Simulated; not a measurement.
# Simulated STM of Re(0001)-(2x1)-Au surface alloy, part 2 of 3

What would an STM show on Re(0001)-(2x1)-Au surface alloy at several biases?

Plane-wave DFT, PBE-D3(BJ), built-in PAW (the session's first sound run).

So far, work function, upper face (eV): step 2 (relaxing the slab) 5.05.

## Step 3: Images and spectra

This step: plane-wave DFT, PBE-D3(BJ), built-in PAW; Tersoff-Hamann images.

In the Tersoff-Hamann model the current follows the density of the states between the Fermi level and the bias, at the tip's place. That density is a faint tail, so the mesh is dense, empty bands are added and converged tightly, and narrow windows give the spectrum.

input.yaml reads:

```yaml
crystal:
  lattice:
    - [5.52, 0.0, 0.0]
    - [1.38, 2.3902301144, 0.0]
    - [0.0, 0.0, 23.9861]
  atoms:
    - { symbol: Re, position: [0.33333333, 0.66666667, 0.3543719071] }
    - { symbol: Re, position: [0.83333333, 0.66666667, 0.3543719071] }
    - { symbol: Re, position: [0.0, 0.0, 0.4472882211] }
    - { symbol: Re, position: [0.5, 0.0, 0.4472882211] }
    - { symbol: Re, position: [0.3369005122, 0.6630310532, 0.5398216916] }
    - { symbol: Re, position: [0.8296273561, 0.6702000717, 0.5402290806] }
    - { symbol: Re, position: [0.0043192934, -0.0039790642, 0.6257574802] }
    - { symbol: Au, position: [0.5022530995, -0.0023810176, 0.640577242] }
kpoints:
  mp_grid: { grid: [12, 24, 1] }
hamiltonian:
  xc: pbe
  dispersion: d3bj
scf:
  occupations: { method: fermi_dirac, width: 0.05 }
  convergence: { dr2_threshold: 1.0e-09 }
  n_extra_bands: 18
efield:
  axis: 3
  dipole_correction: true
  ramp_position: 0.97
  ramp_width: 0.06
output:
  band_densities:
    - { e_range: [-0.2, 0] }
    - { e_range: [-0.7, 0] }
    - { e_range: [-1.5, 0] }
    - { e_range: [0, 0.2] }
    - { e_range: [0, 0.7] }
    - { e_range: [0, 1.5] }
    - { e_range: [-2.0, -1.8] }
    - { e_range: [-1.8, -1.6] }
    - { e_range: [-1.6, -1.4] }
    - { e_range: [-1.4, -1.2] }
    - { e_range: [-1.2, -1.0] }
    - { e_range: [-1.0, -0.8] }
    - { e_range: [-0.8, -0.6] }
    - { e_range: [-0.6, -0.4] }
    - { e_range: [-0.4, -0.2] }
    - { e_range: [0.2, 0.4] }
    - { e_range: [0.4, 0.6] }
    - { e_range: [0.6, 0.8] }
    - { e_range: [0.8, 1.0] }
    - { e_range: [1.0, 1.2] }
    - { e_range: [1.2, 1.4] }
    - { e_range: [1.4, 1.6] }
    - { e_range: [1.6, 1.8] }
    - { e_range: [1.8, 2.0] }
  band_residual_tolerance: 0.0001
  dos: { projected: true, e_range: [-5, 4] }
  write_potential: true
  write_density: true
  volumetric_format: npy
```

Launch:

```console
$ dft run input.yaml --threads 4 --pin off --max-ram 6144MiB --backend cpu --events-out ev --progress --plain --runs-dir out
```

Numbers of over 12 decimals in the logs are rounded to 6 here.

The program printed:

```text
[...]
Crystal: 8 atoms, lattice volume = 316.474 Å³
Basis set: ecut = 420 eV, 6179 PW (Γ)
Bands: 80, of which v1, the nominal top of the filled ones, is band 62 counted from 1 (61 counted from 0)
Symmetry: 1 space group operations
[...]
k-points: 146 of 288 (time reversal used)
[...]
SCF iter   1: F=—  HF=-89225.334190 eV  |F-HF|=—  |Δ(HF+E_count)|=         —  Δρ=8.09e-3  dr2=1.87e0  ethr=1.77e-3  p=-0.003 e·Å  D=-1.48e-3 V/Å  ΔV_dip=0.04 eV  dr2_dipole=4.48e-1  V_vac-E_F(+/−)=4.96/4.92 eV  ⟨swp⟩=8.1  Hψ=52809  notcnv=0  defer=539
[...]
SCF iter  11: F=-89225.291403 eV  HF=-89225.291403 eV  |F-HF|=8.73e-11  |Δ(HF+E_count)|=  5.38e-10  Δρ=2.95e-7  dr2=7.68e-10  ethr=1.00e-12  p=-0.001 e·Å  D=-6.68e-4 V/Å  ΔV_dip=0.02 eV  dr2_dipole=8.43e-11  V_vac-E_F(+/−)=5.05/5.03 eV  ⟨swp⟩=18.9  Hψ=45494  notcnv=0
SCF 1 converged in 11 iterations: F = -89225.291403 eV  dr2 = 7.68e-10
[...]
NSCF: frozen V_eff on 7 k-points
efield: sawtooth ramp at fractional position 0.9700 (kept from the solve that this one continues, or follows in the run), width 0.0600; the density the first Hamiltonian is built on has a dipole p = -0.001 e·Å; the dipole correction subtracts the counter field D = -6.68e-4 V/Å, which shifts the + side's vacuum level by +0.02 eV against the − side's; the planar-averaged density in the ramp window peaks in size at 2.1e-6 e/Å³
WARN: The output density's exchange-correlation potential varies sharply where the density is thin. Do not read a vacuum level from v_tot or v_xc, or from such a field of the output density. On a cell that repeats whose density bears no net charge and no dipole along the vacuum's axis use v_es (v_loc + v_h of the components); under efield.dipole_correction with no amplitude use v_es + v_field, which holds any externa [...]
SCF converged after 11 iterations
Free energy (F): -89225.291403 eV
[...]
Internal energy: -89225.230631 eV  (E = F + TS)
E sigma→0 (E₀):  -89225.261017 eV
Entropy (-TS):   -0.060772 eV (-7.597 meV/atom)
Fermi energy:    5.937002 eV
Dipole field:    D = -0.000658 V/Å  (p = -0.001152 e·Å, saw-weighted, corrected)
Work function:   Φ+ = 5.0489 eV   Φ− = 5.0332 eV
[...]
--- Band table (eV; the first three rows and the last of 146) ---
  k-point 0: bands = [... 58 lower, 5.0625, 5.3436, 5.4303, 5.7709, 6.1272, 6.3643, 6.6354, 6.9307, ... 14 higher]
  k-point 1: bands = [... 58 lower, 5.0654, 5.2791, 5.4538, 5.7776, 5.9177, 6.2029, 6.6569, 6.9074, ... 14 higher]
  k-point 2: bands = [... 58 lower, 5.0844, 5.2404, 5.4429, 5.5130, 5.7330, 5.9622, 6.5460, 6.6857, ... 14 higher]
  k-point 145: bands = [... 58 lower, 4.7032, 4.9215, 5.0917, 5.9085, 6.2803, 6.8366, 7.2568, 7.3264, ... 14 higher]
--- Band densities, each state counted as filled ---
  window                                       electrons  max residual (eV)  cut levels
  e_range: [-0.2, 0]                            1.270833             4.9e-6           0
  e_range: [-0.7, 0]                            5.368056             4.9e-6           0
  e_range: [-1.5, 0]                           13.423611             4.9e-6           0
  e_range: [0, 0.2]                             1.555556             4.5e-5           0
  e_range: [0, 0.7]                             4.805556             4.7e-5           0
  e_range: [0, 1.5]                            10.131944             4.9e-5           0
  e_range: [-2, -1.8]                           1.902778             3.2e-6           0
  e_range: [-1.8, -1.6]                         2.083333             2.9e-6           0
  e_range: [-1.6, -1.4]                         2.680556             2.9e-6           0
  e_range: [-1.4, -1.2]                         1.784722             3.1e-6           0
  e_range: [-1.2, -1]                           2.256944             3.3e-6           0
  e_range: [-1, -0.8]                           1.576389             3.3e-6           0
  e_range: [-0.8, -0.6]                         2.166667             3.2e-6           0
  e_range: [-0.6, -0.4]                         1.812500             3.2e-6           0
  e_range: [-0.4, -0.2]                         1.111111             3.3e-6           0
  e_range: [0.2, 0.4]                           1.236111             4.7e-5           0
  e_range: [0.4, 0.6]                           1.236111             4.7e-5           0
  e_range: [0.6, 0.8]                           1.388889             4.9e-5           0
  e_range: [0.8, 1]                             1.534722             4.1e-5           0
  e_range: [1, 1.2]                             1.291667             4.9e-5           0
  e_range: [1.2, 1.4]                           1.305556             3.5e-5           0
  e_range: [1.4, 1.6]                           1.402778             4.0e-5           0
  e_range: [1.6, 1.8]                           1.354167             3.5e-5           0
  e_range: [1.8, 2]                             1.229167             3.5e-5           0
```

Elapsed: 2.3 min, on 4 threads of Arm Neoverse V2, shared host; peak memory 3.5 GiB; 8.9 min of CPU time.

In the SCF lines HF is the Harris–Foulkes energy and dr2 the Hartree energy of the density residual, in eV; the loop may stop once dr2 is under the threshold and the program's other checks hold. Hψ counts applications of the Hamiltonian.

Numbers from this step:

| Quantity | Value |
| --- | --- |
| energy at zero smearing | -89225.2610 eV |
| work function, upper face | 5.049 eV |
| dipole along the normal | -0.001152 e·Å |
| decay constant at -0.2 V | 1.174 Å⁻¹ |
| decay constant at -0.7 V | 1.209 Å⁻¹ |
| decay constant at -1.5 V | 1.240 Å⁻¹ |
| decay constant at +0.2 V | 1.147 Å⁻¹ |
| decay constant at +0.7 V | 1.145 Å⁻¹ |
| decay constant at +1.5 V | 1.128 Å⁻¹ |

Tip height over the top atom over a1 and a2. Constant current at the density 7.141e-04 e/Å^3, sample bias +0.7 V.

Ten even steps from '_' (2.40 Å) to '@' (2.63 Å):
```
........::--==**%%@@@@@@%%##++--::......
..........::--++##%%@@@@%%##++==::::....
..........::--==**%%%%@@%%##**==--::::::
::::........::==++##%%%%%%##**==----::::
::::::......::--==**########**++==----::
::::::::....::::==++********++====------
--::::::::::::::--==++++**++++====------
----::::::::::::----====++======--------
------::::--------------====------------
--------------====----------::::::------
----------==========----::::::::::::----
--------====++++++++==--::........::::--
--------====++******++--::..______..::::
::------==++**######**==--..______....::
::::----==++**##%%####++==::________..::
::::::--==++**##%%%%%%**++--..______....
..::::::--==**##%%@@%%##**==::________..
..::::::--==**##@@@@@@%%**==::..______..
....::::::==++##%%@@@@@@##++--::______..
......::::--++##%%@@@@@@%%**==::........
```
Columns: a1 from 0 to 0.95; rows upwards: a2 from 0 to 0.95.

Tip height over the top atom over a1 and a2. Constant current at the density 1.892e-03 e/Å^3, sample bias +1.5 V.

Values in Å, 12 rows by 16 columns, each cell a mean:
```
2.69 2.68 2.64 2.57 2.48 2.43 2.41 2.42 2.42 2.41 2.39 2.38 2.43 2.51 2.60 2.66
2.68 2.67 2.64 2.57 2.48 2.41 2.38 2.39 2.40 2.40 2.39 2.39 2.43 2.51 2.59 2.65
2.67 2.67 2.63 2.57 2.48 2.40 2.35 2.35 2.37 2.38 2.38 2.39 2.43 2.50 2.57 2.63
2.65 2.65 2.62 2.57 2.48 2.39 2.32 2.30 2.31 2.33 2.35 2.38 2.43 2.50 2.57 2.62
2.64 2.64 2.61 2.56 2.48 2.39 2.32 2.27 2.26 2.28 2.31 2.36 2.43 2.50 2.56 2.61
2.63 2.63 2.60 2.56 2.48 2.40 2.33 2.27 2.23 2.24 2.28 2.34 2.43 2.50 2.57 2.61
2.64 2.63 2.59 2.55 2.48 2.42 2.36 2.30 2.24 2.22 2.24 2.31 2.42 2.51 2.58 2.62
2.65 2.63 2.59 2.55 2.49 2.44 2.39 2.34 2.28 2.24 2.24 2.30 2.42 2.52 2.59 2.63
2.66 2.64 2.60 2.55 2.49 2.45 2.42 2.39 2.33 2.28 2.26 2.30 2.42 2.53 2.60 2.65
2.67 2.65 2.61 2.55 2.49 2.46 2.44 2.42 2.38 2.33 2.30 2.32 2.42 2.53 2.61 2.66
2.68 2.67 2.62 2.56 2.49 2.45 2.44 2.44 2.41 2.37 2.34 2.34 2.43 2.53 2.61 2.67
2.69 2.67 2.63 2.56 2.48 2.44 2.43 2.44 2.43 2.40 2.37 2.36 2.43 2.52 2.61 2.67
```
Columns: a1 from 0 to 0.95; rows upwards: a2 from 0 to 0.95.

Tip height over the top atom over a1 and a2. Constant current at the density 6.956e-05 e/Å^3, sample bias +1.5 V.

Values in Å, 12 rows by 16 columns, each cell a mean:
```
4.11 4.11 4.09 4.05 4.00 3.95 3.92 3.89 3.88 3.88 3.90 3.94 3.99 4.03 4.07 4.10
4.11 4.11 4.09 4.05 4.00 3.95 3.91 3.88 3.87 3.88 3.90 3.94 3.99 4.03 4.07 4.10
4.11 4.10 4.08 4.05 4.00 3.95 3.91 3.88 3.86 3.88 3.90 3.94 3.99 4.03 4.07 4.10
4.11 4.10 4.08 4.05 4.00 3.95 3.90 3.87 3.86 3.87 3.90 3.94 3.99 4.03 4.07 4.10
4.11 4.10 4.08 4.05 4.00 3.95 3.90 3.86 3.85 3.86 3.89 3.93 3.99 4.03 4.07 4.10
4.11 4.10 4.08 4.05 4.00 3.95 3.90 3.86 3.84 3.85 3.88 3.93 3.99 4.03 4.07 4.10
4.11 4.10 4.08 4.05 4.00 3.95 3.91 3.87 3.85 3.85 3.88 3.93 3.99 4.03 4.07 4.10
4.11 4.10 4.08 4.05 4.00 3.96 3.91 3.88 3.85 3.85 3.88 3.92 3.99 4.03 4.07 4.10
4.11 4.10 4.08 4.05 4.00 3.96 3.92 3.88 3.86 3.86 3.88 3.92 3.98 4.03 4.07 4.10
4.11 4.10 4.08 4.05 4.00 3.96 3.92 3.89 3.87 3.87 3.89 3.93 3.98 4.03 4.07 4.10
4.11 4.10 4.08 4.05 4.00 3.96 3.92 3.89 3.87 3.87 3.89 3.93 3.99 4.03 4.07 4.10
4.11 4.11 4.08 4.05 4.00 3.96 3.92 3.89 3.88 3.88 3.90 3.93 3.99 4.03 4.07 4.10
```
Columns: a1 from 0 to 0.95; rows upwards: a2 from 0 to 0.95.

Tip height over the top atom over a1 and a2. Constant current at the density 8.250e-06 e/Å^3, sample bias -0.2 V.

Ten even steps from '_' (3.86 Å) to '@' (4.10 Å):
```
________..--==**##%%@@@@@@@@%%##**==--..
________..--==**##%%@@@@@@@@%%##**++--::
________..--==**##%%@@@@@@@@%%##**++--::
________..--==**##%%@@@@@@@@%%##**++--::
..______..--==**##%%@@@@@@@@%%##**++--::
..______..--==**##%%@@@@@@@@%%##**++--::
..______..--==**##%%@@@@@@@@%%##**++--::
..______..--==**##%%@@@@@@@@%%##**++--::
..______..--==**##%%@@@@@@@@%%##**++--::
..____..::--==**##%%@@@@@@@@%%##**++--::
..____..::--==**##%%@@@@@@@@%%##**++--::
..____..::--++**##%%@@@@@@@@%%##**++--::
..____..::--++**##%%@@@@@@@@%%##**==--::
..____..::--++**##%%@@@@@@@@%%##**==--::
..____..::--++**##%%@@@@@@@@%%##**==--::
______..::--++**##%%@@@@@@@@%%##**==--::
________::--++**##%%@@@@@@@@%%##**==--..
________::--++**##@@@@@@@@@@%%##**==--..
________..--++**##@@@@@@@@@@%%##**==--..
________..--++**##%%@@@@@@@@%%##**==--..
```
Columns: a1 from 0 to 0.95; rows upwards: a2 from 0 to 0.95.

Density over a1 and a2. Constant height 4 Å over the top atom, sample bias +0.2 V.

Ten even steps from '0' (1.17 × 1e-5 e/Å³) to '9' (1.67 × 1e-5 e/Å³):
```
00012457899997643210
00012457899998653210
00012456899998653210
00012356789988653210
00012356789987654210
00112356788887654211
00112456788887654211
11123456778877653211
11123456778876643211
11123456778776543211
11123456788776543211
11123467788776543211
01123567888876543210
01123567888876532110
00123567899876532110
00123567899876532100
00123567899986542100
00123467899987542100
00013467899987543100
00013467899987643100
```
Columns: a1 from 0 to 0.95; rows upwards: a2 from 0 to 0.95.

The local density of states 4 A over the top atom by energy, zero at the Fermi level; values in e/(Å³ eV):

| energy (eV) | mean over the cell | over Au (atom 8) | over Re (atom 7) |
| --- | --- | --- | --- |
| -1.90 | 4.9e-6 | 6.0e-6 | 3.8e-6 |
| -1.70 | 8.3e-6 | 1.0e-5 | 6.5e-6 |
| -1.50 | 1.2e-5 | 1.4e-5 | 8.8e-6 |
| -1.30 | 9.0e-6 | 1.3e-5 | 5.4e-6 |
| -1.10 | 1.4e-5 | 1.8e-5 | 1.0e-5 |
| -0.90 | 2.6e-5 | 3.2e-5 | 2.0e-5 |
| -0.70 | 3.4e-5 | 4.3e-5 | 2.6e-5 |
| -0.50 | 4.2e-5 | 5.2e-5 | 3.3e-5 |
| -0.30 | 2.1e-5 | 2.8e-5 | 1.4e-5 |
| -0.10 | 4.1e-5 | 5.2e-5 | 3.1e-5 |
| 0.10 | 7.0e-5 | 8.4e-5 | 5.8e-5 |
| 0.30 | 2.3e-5 | 2.8e-5 | 1.9e-5 |
| 0.50 | 2.4e-5 | 2.2e-5 | 2.8e-5 |
| 0.70 | 2.3e-5 | 1.1e-5 | 3.6e-5 |
| 0.90 | 6.2e-5 | 2.9e-5 | 9.8e-5 |
| 1.10 | 6.1e-5 | 3.6e-5 | 9.1e-5 |
| 1.30 | 6.2e-5 | 3.2e-5 | 9.7e-5 |
| 1.50 | 8.8e-5 | 8.9e-5 | 9.5e-5 |
| 1.70 | 7.8e-5 | 6.4e-5 | 9.9e-5 |
| 1.90 | 6.6e-5 | 6.5e-5 | 7.2e-5 |

States from 0 to 0.2 eV. Planar mean of the window's density against height over the top atom:

| height over the top atom (Å) | planar mean of the window's density (e/Å³) |
| --- | --- |
| 1.50 | 0.00283 |
| 1.75 | 0.00179 |
| 2.00 | 0.00110 |
| 2.25 | 6.6e-4 |
| 2.50 | 3.9e-4 |
| 2.75 | 2.3e-4 |
| 3.00 | 1.3e-4 |
| 3.25 | 7.7e-5 |
| 3.50 | 4.4e-5 |
| 3.75 | 2.5e-5 |
| 4.00 | 1.4e-5 |
| 4.25 | 7.9e-6 |
| 4.50 | 4.4e-6 |
| 4.75 | 2.5e-6 |
| 5.00 | 1.4e-6 |
| 5.25 | 7.6e-7 |
| 5.50 | 4.2e-7 |
| 5.75 | 2.3e-7 |
| 6.00 | 1.3e-7 |
| 6.25 | 7.1e-8 |
| 6.50 | 3.9e-8 |
| 6.75 | 2.2e-8 |
| 7.00 | 1.2e-8 |

Projected DOS per atom over height of the atomic layer and energy from the Fermi level. Layers: Re2 Re2 Re2 ReAu from below.

Ten even steps from '0' (0.33 states/eV) to '9' (2.42 states/eV), each cell a mean:
```
1330
2630
2320
3320
3220
2222
2112
3122
3121
3121
2221
4333
6442
9432
4333
3233
2233
3333
3224
2325
1226
1315
```
Columns: height of the atomic layer (Å) from 8.5 to 15.2; rows upwards: energy from the Fermi level (eV) from -4.97 to 3.92.

Band density in the ca plane at fractional y = 0.000, with atoms of Re and Au within 0.2 Å of it.

Ten steps, logarithmic in the rise over the least value, from '0' (0.00 × 1e-2 Å⁻³) to '9' (3.96 × 1e-2 Å⁻³), each cell a mean:
```
45555555788875444346898764321000000000000000
45667655689865666567898764321100000000000000
56788764567655787777777655432100000000000000
56788764466655777886555555432100000000000000
46787765678765667875445555432100000000000000
45666666799965555664367766542100000000000000
34444456789865445553589977643100000000000000
34454445788875344553589977643100000000000000
45566556799875445664368777542100000000000000
46777776799865567765345566532100000000000000
46788876677655788775445554432100000000000000
46778876667655788765566654321100000000000000
45667765678755666555688864321000000000000000
45566555789865444345899875321000000000000000
45555556788874333235789864321000000000000000
```
Columns run along c (16.0 Å, from fractional 0.30 to 0.97 of the cell), rows up along a (5.5 Å). Atoms in or near the plane, at fractional coordinates: Re at (0.45, 0.00), Re at (0.45, 0.50), Re at (0.63, 0.00), Au at (0.64, 0.50).

Band density in the ca plane at fractional y = 0.000, with atoms of Re and Au within 0.2 Å of it.

Ten steps, logarithmic in the rise over the least value, from '0' (0.00 Å⁻³) to '9' (0.14 Å⁻³), each cell a mean:
```
55666666899986554458999985421000000000000000
56677766799976676667999875421100000000000000
56788766677765688767777765432100000000000000
56888765566655688876555665432100000000000000
56788766678766678865445565532100000000000000
56677666899976667764367776542100000000000000
55666666899976555653599977643100000000000000
55665556899875445653699988643100000000000000
56666666899976567764378887643100000000000000
56777776789866678875446666532100000000000000
56888876677655799875555555432100000000000000
56788876677656788766666665421100000000000000
56777766788876677666888875321000000000000000
56666667899986555457999985321000000000000000
55666556899986543357999985421000000000000000
```
Columns run along c (16.0 Å, from fractional 0.30 to 0.97 of the cell), rows up along a (5.5 Å). Atoms in or near the plane, at fractional coordinates: Re at (0.45, 0.00), Re at (0.45, 0.50), Re at (0.63, 0.00), Au at (0.64, 0.50).

Band density in the ca plane at fractional y = 0.000, with atoms of Re and Au within 0.2 Å of it.

Ten steps, logarithmic in the rise over the least value, from '0' (0.00 Å⁻³) to '9' (0.32 Å⁻³), each cell a mean:
```
56776667999987655468999985321000000000000000
56787767899987677668999875321000000000000000
56888876678766788767777765421000000000000000
56899876667766788876656655431100000000000000
56888876778776788875445555432100000000000000
56787777899987777764367776542100000000000000
56776667999987666653599987642100000000000000
56676567999986555652699988642100000000000000
56777667999986666763478877542100000000000000
56788777788876778875345666532100000000000000
56899876677766789875555555431100000000000000
56899876677766788866667665321000000000000000
56788776788876677667888875321000000000000000
56777667899986655567999985321000000000000000
56676567999986544458999985321000000000000000
```
Columns run along c (16.0 Å, from fractional 0.30 to 0.97 of the cell), rows up along a (5.5 Å). Atoms in or near the plane, at fractional coordinates: Re at (0.45, 0.00), Re at (0.45, 0.50), Re at (0.63, 0.00), Au at (0.64, 0.50).

By hand: a state at energy E under a flat barrier decays with κ = 0.512 √(barrier in eV) Å⁻¹. For the window at +0.2 V the mean barrier is 5.05 − (+0.10) = 4.95 eV, so κ = 1.14 Å⁻¹ for states at the zone centre; the fit gives 1.15 Å⁻¹. The two agree.

Over the biases and setpoints the corrugation runs from 0.069 to 0.48 Å.

(Continued in part 3 of 3.)

[Logs are printed without paths, hosts, clocks, repeated set-up lines and the standing remarks that a program may print on its own settings, such as how far it seeks lower states.]

[Hosts, paths, dates, database ids (printed as entryN), source tags and the programs' standing remarks are cut or masked in the printed files.]
